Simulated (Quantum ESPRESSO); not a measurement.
# GaN (6H polytype, cell built by hand): band edges, effective masses and transport, part 5 of 7

Aim: where do the bands of GaN (6H polytype, cell built by hand) have their extrema, how heavy are electrons and holes, and what Seebeck coefficient follows?

Quantum ESPRESSO 7.5; DFT PBEsol, scalar-relativistic, plane waves, GBRV ultrasoft pseudopotentials.

So far, gap on the ground-state mesh (eV): step 2 (a first look on a coarse mesh) 1.72; step 3 (relaxing the structure) 1.79. The relaxed cell has a = 3.180, c = 15.566 Å (conventional setting).

## (6) Bands along a path

The levels are followed along a path through the zone.

A path through the symmetry points, for the eye.

File bands.in:

```
&CONTROL
  verbosity = 'high'
  calculation = 'bands'
  prefix      = 'x'
  outdir      = './tmp'
  pseudo_dir  = './pseudo'
/
&SYSTEM
  nbnd = 90
  ibrav       = 0
  nat         = 12
  ntyp        = 2
  ecutwfc     = 45.0
  ecutrho     = 270.0
  occupations = 'fixed'
/
&ELECTRONS
  diago_full_acc = .true.
  diago_thr_init = 1.0d-9
  conv_thr         = 1.0d-12
  mixing_beta      = 0.7
  electron_maxstep = 100
/
ATOMIC_SPECIES
 Ga     69.7230  Ga.upf
 N      14.0070  N.upf
CELL_PARAMETERS angstrom
     3.179582543    0.000000000    0.000000000
    -1.589791271    2.753599255    0.000000000
     0.000000000    0.000000000   15.565945956
ATOMIC_POSITIONS crystal
 Ga     0.000000000   0.000000000   0.000030926
 Ga     0.333333333   0.666666667   0.166502465
 Ga     0.666666667   0.333333333   0.333215335
 Ga     0.000000000   0.000000000   0.500030926
 Ga     0.666666667   0.333333333   0.666502465
 Ga     0.333333333   0.666666667   0.833215335
 N      0.000000000   0.000000000   0.125142728
 N      0.333333333   0.666666667   0.291707624
 N      0.666666667   0.333333333   0.458400921
 N      0.000000000   0.000000000   0.625142728
 N      0.666666667   0.333333333   0.791707624
 N      0.333333333   0.666666667   0.958400921
K_POINTS crystal
 75
   0.000000000  0.000000000  0.000000000 1
   0.062500000  0.000000000  0.000000000 1
   0.125000000  0.000000000  0.000000000 1
   0.187500000  0.000000000  0.000000000 1
   0.250000000  0.000000000  0.000000000 1
   0.312500000  0.000000000  0.000000000 1
   0.375000000  0.000000000  0.000000000 1
   0.437500000  0.000000000  0.000000000 1
      [... 67 more points cut here ...]
```

Started as:

```sh
$ OMP_NUM_THREADS=1 mpirun -n 4 pw.x -nk 4 -in bands.in > bands.out
```

The program printed:

```text
[banner, memory and clock lines left out]
Program PWSCF v.7.5

     Atomic positions and unit cell read from directory:
     ./tmp/x.save/

     Message from routine setup:
     using ibrav=0 with symmetry is DISCOURAGED, use correct ibrav instead

     G-vector sticks info

     bravais-lattice index     =            0
     lattice parameter (alat)  =       6.0085  a.u.
     unit-cell volume          =     919.6932 (a.u.)^3
     number of atoms/cell      =           12
     number of atomic types    =            2
     number of electrons       =       144.00
     number of Kohn-Sham states=           90
     kinetic-energy cutoff     =      45.0000  Ry
     charge density cutoff     =     270.0000  Ry
     Exchange-correlation= SLA  PW   PSX  PSC
                           (   1   4  10   8   0   0   0)

     celldm(1)=   6.008540  celldm(2)=   0.000000  celldm(3)=   0.000000
     celldm(4)=   0.000000  celldm(5)=   0.000000  celldm(6)=   0.000000

     crystal axes: (cart. coord. in units of alat)
               a(1) = (   1.000000   0.000000   0.000000 )
               a(2) = (  -0.500000   0.866025   0.000000 )
               a(3) = (   0.000000   0.000000   4.895594 )

     reciprocal axes: (cart. coord. in units 2 pi/alat)
               b(1) = (  1.000000  0.577350 -0.000000 )
               b(2) = (  0.000000  1.154701  0.000000 )
               b(3) = (  0.000000 -0.000000  0.204265 )

     PseudoPot. # 1 for Ga read from file:
     ./pseudo/Ga.upf
     Pseudo is Ultrasoft + core correction, Zval = 19.0
     Using radial grid of  871 points,  6 beta functions with:
                l(1) =   0
                l(2) =   0
                l(3) =   1
                l(4) =   1
                l(5) =   2
                l(6) =   2
     Q(r) pseudized with  8 coefficients,  rinner =    1.250   1.250   1.250
                                                       1.250   1.250

     PseudoPot. # 2 for N  read from file:
     ./pseudo/N.upf
     Pseudo is Ultrasoft + core correction, Zval =  5.0
     Using radial grid of  729 points,  4 beta functions with:
                l(1) =   0
                l(2) =   0
                l(3) =   1
                l(4) =   1
     Q(r) pseudized with  8 coefficients,  rinner =    0.900   0.900   0.900

     atomic species   valence    mass     pseudopotential
     Ga               19.00    69.72300     Ga( 1.00)
     N                 5.00    14.00700     N ( 1.00)

     12 Sym. Ops. (no inversion) found ( 6 have fractional translation)

   Cartesian axes

     site n.     atom                  positions (alat units)
         1        Ga     tau(   1) = (   0.0000000   0.0000000   0.0001514  )
         2        Ga     tau(   2) = (  -0.0000000   0.5773503   0.8151285  )
         3        Ga     tau(   3) = (   0.5000000   0.2886751   1.6312871  )
         4        Ga     tau(   4) = (   0.0000000   0.0000000   2.4479485  )
         5        Ga     tau(   5) = (   0.5000000   0.2886751   3.2629256  )
         6        Ga     tau(   6) = (  -0.0000000   0.5773503   4.0790842  )
         7        N      tau(   7) = (   0.0000000   0.0000000   0.6126480  )
         8        N      tau(   8) = (  -0.0000000   0.5773503   1.4280822  )
         9        N      tau(   9) = (   0.5000000   0.2886751   2.2441449  )
        10        N      tau(  10) = (   0.0000000   0.0000000   3.0604451  )
        11        N      tau(  11) = (   0.5000000   0.2886751   3.8758793  )
        12        N      tau(  12) = (  -0.0000000   0.5773503   4.6919420  )

   Crystallographic axes

     site n.     atom                  positions (cryst. coord.)
         1        Ga     tau(   1) = (  0.0000000  0.0000000  0.0000309  )
         2        Ga     tau(   2) = (  0.3333333  0.6666667  0.1665025  )
         3        Ga     tau(   3) = (  0.6666667  0.3333333  0.3332153  )
         4        Ga     tau(   4) = (  0.0000000  0.0000000  0.5000309  )
         5        Ga     tau(   5) = (  0.6666667  0.3333333  0.6665025  )
         6        Ga     tau(   6) = (  0.3333333  0.6666667  0.8332153  )
         7        N      tau(   7) = (  0.0000000  0.0000000  0.1251427  )
         8        N      tau(   8) = (  0.3333333  0.6666667  0.2917076  )
         9        N      tau(   9) = (  0.6666667  0.3333333  0.4584009  )
        10        N      tau(  10) = (  0.0000000  0.0000000  0.6251427  )
        11        N      tau(  11) = (  0.6666667  0.3333333  0.7917076  )
        12        N      tau(  12) = (  0.3333333  0.6666667  0.9584009  )

     number of k points=    75
                       cart. coord. in units 2pi/alat
        k(    1) = (   0.0000000   0.0000000   0.0000000), wk =   0.0266667
        k(    2) = (   0.0625000   0.0360844   0.0000000), wk =   0.0266667
        k(    3) = (   0.1250000   0.0721688   0.0000000), wk =   0.0266667
        k(    4) = (   0.1875000   0.1082532   0.0000000), wk =   0.0266667
        k(    5) = (   0.2500000   0.1443376   0.0000000), wk =   0.0266667
        k(    6) = (   0.3125000   0.1804220   0.0000000), wk =   0.0266667
        [...]

                       cryst. coord.
        k(    1) = (   0.0000000   0.0000000   0.0000000), wk =   0.0266667
        k(    2) = (   0.0625000   0.0000000   0.0000000), wk =   0.0266667
        k(    3) = (   0.1250000   0.0000000   0.0000000), wk =   0.0266667
        k(    4) = (   0.1875000   0.0000000   0.0000000), wk =   0.0266667
        k(    5) = (   0.2500000   0.0000000   0.0000000), wk =   0.0266667
        k(    6) = (   0.3125000   0.0000000   0.0000000), wk =   0.0266667
        [...]

     Dense  grid:    69033 G-vectors     FFT dimensions: (  32,  32, 160)

     Smooth grid:    37439 G-vectors     FFT dimensions: (  25,  25, 128)

     Dynamical RAM for                 wfc:       6.44 MB

     Dynamical RAM for     wfc (w. buffer):       6.44 MB

     Dynamical RAM for           str. fact:       2.11 MB

     Dynamical RAM for           local pot:       0.00 MB

     Dynamical RAM for          nlocal pot:      11.16 MB

     Dynamical RAM for                qrad:       2.64 MB

     Dynamical RAM for          rho,v,vnew:       6.91 MB

     Dynamical RAM for           G-vectors:       4.24 MB

     Dynamical RAM for          h,s,v(r/c):       1.48 MB

     Dynamical RAM for          <psi|beta>:       0.21 MB

     Dynamical RAM for                 psi:      12.88 MB

     Dynamical RAM for                hpsi:      12.88 MB

     Dynamical RAM for                spsi:      12.88 MB

     Dynamical RAM for      wfcinit/wfcrot:      13.06 MB

     Dynamical RAM for           addusdens:      51.35 MB

     Check: negative core charge=   -0.000001

     The potential is recalculated from file :
     ./tmp/x.save/charge-density

     Starting wfcs are   96 randomized atomic wfcs

     Band Structure Calculation
     Davidson diagonalization with overlap

     Computing kpt #:     1  of    19 on this pool

     Computing kpt #:     2  of    19 on this pool

     Computing kpt #:     3  of    19 on this pool

     Computing kpt #:     4  of    19 on this pool

     Computing kpt #:     5  of    19 on this pool

     Computing kpt #:     6  of    19 on this pool

     Computing kpt #:     7  of    19 on this pool

     Computing kpt #:     8  of    19 on this pool

     Computing kpt #:     9  of    19 on this pool

     Computing kpt #:    10  of    19 on this pool

     Computing kpt #:    11  of    19 on this pool

     Computing kpt #:    12  of    19 on this pool

     Computing kpt #:    13  of    19 on this pool

     Computing kpt #:    14  of    19 on this pool

     Computing kpt #:    15  of    19 on this pool

     Computing kpt #:    16  of    19 on this pool

     Computing kpt #:    17  of    19 on this pool

     Computing kpt #:    18  of    19 on this pool

     Computing kpt #:    19  of    19 on this pool

     ethr =  1.00E-09,  avg # of iterations = 33.2

     End of band structure calculation

          k = 0.0000 0.0000 0.0000 (  4647 PWs)   bands (ev):

   -81.6928 -81.6928 -81.6923 -81.6923 -81.6920 -81.6914 -81.6783 -81.6781
   -81.6757 -81.6757 -81.6757 -81.6757 -81.6502 -81.6500 -81.6482 -81.6482
   -81.6481 -81.6481  -5.1787  -4.8886  -4.8660  -4.3804  -4.3628  -4.2095
    -2.5924  -2.5897  -2.5897  -2.5776  -2.5776  -2.5454  -2.5454  -2.5338
    -2.5338  -2.5038  -2.5038  -2.5027  -2.5027  -2.4833  -2.4639  -2.2845
    -2.2845  -2.2780  -2.2780  -2.2527  -2.2527  -2.2495  -2.2495  -2.2143
    -2.2143  -2.2041  -2.2041  -1.8201  -1.7980  -0.9885   3.6600   5.3921
     5.4133   8.5089   8.5355   9.8160   9.8160  10.0306  10.0306  10.0652
    10.0652  10.5398  10.5398  10.5609  10.5609  10.8105  10.8265  10.8265
    12.6122  14.1575  14.3202  15.1362  15.3032  15.3776  19.2382  19.4946
    19.6106  19.8687  20.0783  20.8261  20.8261  20.9851  20.9851  21.2130
    21.2527  21.2527

          k = 0.0625 0.0361 0.0000 (  4703 PWs)   bands (ev):

   -81.6930 -81.6930 -81.6929 -81.6926 -81.6920 -81.6916 -81.6784 -81.6782
   -81.6761 -81.6761 -81.6760 -81.6759 -81.6503 -81.6501 -81.6486 -81.6485
   -81.6485 -81.6483  -5.1380  -4.8543  -4.8318  -4.3623  -4.3448  -4.1981
    -2.5883  -2.5839  -2.5784  -2.5717  -2.5710  -2.5421  -2.5388  -2.5310
    -2.5259  -2.5017  -2.5002  -2.4959  -2.4944  -2.4726  -2.4521  -2.2871
[...]
21.2521  21.2688

          k = 0.1250 0.0722 0.0000 (  4737 PWs)   bands (ev):

[...]
21.2685  21.3458

          k = 0.1875 0.1083 0.0000 (  4741 PWs)   bands (ev):

[...]
21.4322  21.4706

     [... levels at further points cut ...]
          k = 0.3333 0.5774 0.0000 (  4692 PWs)   bands (ev):

[...]
-2.5229  -2.5229  -2.4808  -2.4716  -2.4301  -2.4301  -2.4021  -2.4003
    -2.4003  -2.3707  -2.3500  -2.3500  -2.3143  -2.3143  -2.3077  -2.2968
    -2.2968  -2.2901  -2.2582  -2.2582  -2.2338  -2.2321  -2.2321  -2.2286
    -0.5279  -0.5279  -0.4926  -0.4926  -0.4809  -0.4785   4.6537   4.6537
     4.6770   4.8626   5.0890   5.0890   6.0631   6.0631   6.4247   7.0258
     7.3079   7.3079   8.2199   8.2199   8.4073   8.9786   9.0611   9.0611
    16.3498  16.3498  16.4666  17.2521  17.9428  17.9428  17.9930  17.9930
    18.3466  18.6555  18.7226  18.7226  20.0435  20.0435  20.7327  21.1652
    21.1652  21.2485

     XML data file, pseudopotentials, collected wavefunctions
```

Wall time 2.5 min (4 MPI ranks of Arm Neoverse V1, shared host); peak memory 0.12 GiB; 9.8 min of CPU time.

Electronic bands along the path, in eV, zero at the Fermi or highest occupied level of the dense run; v1 is the highest filled band, c1 the lowest empty one:

| point | v4 | v3 | v2 | v1 | c1 | c2 | c3 | c4 |
| --- | --- | --- | --- | --- | --- | --- | --- | --- |
| Γ | -0.27 | -0.02 | 0.00 | 0.00 | 1.79 | 3.33 | 3.49 | 4.31 |
| halfway | -0.92 | -0.90 | -0.57 | -0.49 | 4.10 | 4.46 | 4.64 | 5.41 |
| M | -1.51 | -1.49 | -1.32 | -1.00 | 3.66 | 4.00 | 4.56 | 4.71 |
| halfway | -1.98 | -1.77 | -1.59 | -1.48 | 4.50 | 4.99 | 5.66 | 5.66 |
| K | -2.42 | -1.85 | -1.76 | -1.76 | 5.52 | 5.52 | 5.64 | 6.43 |
| halfway | -1.40 | -1.37 | -1.05 | -0.61 | 4.82 | 4.94 | 5.06 | 5.93 |
| Γ | -0.27 | -0.02 | 0.00 | 0.00 | 1.79 | 3.33 | 3.49 | 4.31 |
| halfway | -0.16 | -0.16 | -0.02 | -0.02 | 2.00 | 2.94 | 3.81 | 4.26 |
| A | -0.08 | -0.08 | -0.08 | -0.08 | 2.45 | 2.45 | 4.10 | 4.10 |
| halfway | -0.80 | -0.80 | -0.61 | -0.61 | 4.25 | 4.25 | 4.95 | 4.95 |
| L | -1.45 | -1.45 | -1.14 | -1.14 | 3.70 | 3.70 | 5.03 | 5.03 |
| halfway | -2.09 | -2.09 | -1.42 | -1.42 | 4.67 | 4.67 | 5.88 | 5.88 |
| H | -2.10 | -2.10 | -1.87 | -1.87 | 5.64 | 5.64 | 5.98 | 5.98 |
| halfway | -1.47 | -1.47 | -0.72 | -0.72 | 4.83 | 4.83 | 5.43 | 5.43 |
| A | -0.08 | -0.08 | -0.08 | -0.08 | 2.45 | 2.45 | 4.10 | 4.10 |
| jump to L | -1.45 | -1.45 | -1.14 | -1.14 | 3.70 | 3.70 | 5.03 | 5.03 |
| halfway | -1.67 | -1.34 | -1.30 | -1.03 | 3.65 | 3.87 | 4.72 | 4.85 |
| M | -1.51 | -1.49 | -1.32 | -1.00 | 3.66 | 4.00 | 4.56 | 4.71 |
| jump to H | -2.10 | -2.10 | -1.87 | -1.87 | 5.64 | 5.64 | 5.98 | 5.98 |
| halfway | -2.31 | -1.92 | -1.81 | -1.81 | 5.58 | 5.58 | 5.73 | 6.28 |
| K | -2.42 | -1.85 | -1.76 | -1.76 | 5.52 | 5.52 | 5.64 | 6.43 |

On this path the gap is direct, 1.79 eV, with the valence top at Γ and the conduction bottom at Γ.

[end of part 5 of 7]

[Launcher and loader lines and one remark on files are left out of these logs.]

[Logs are printed without paths, hosts, clocks, repeated set-up lines and the standing remarks that a program may print on its own settings, such as how far it seeks lower states.]

[Hosts, paths, dates, database ids (printed as entryN), source tags and the programs' standing remarks are cut or masked in the printed files.]
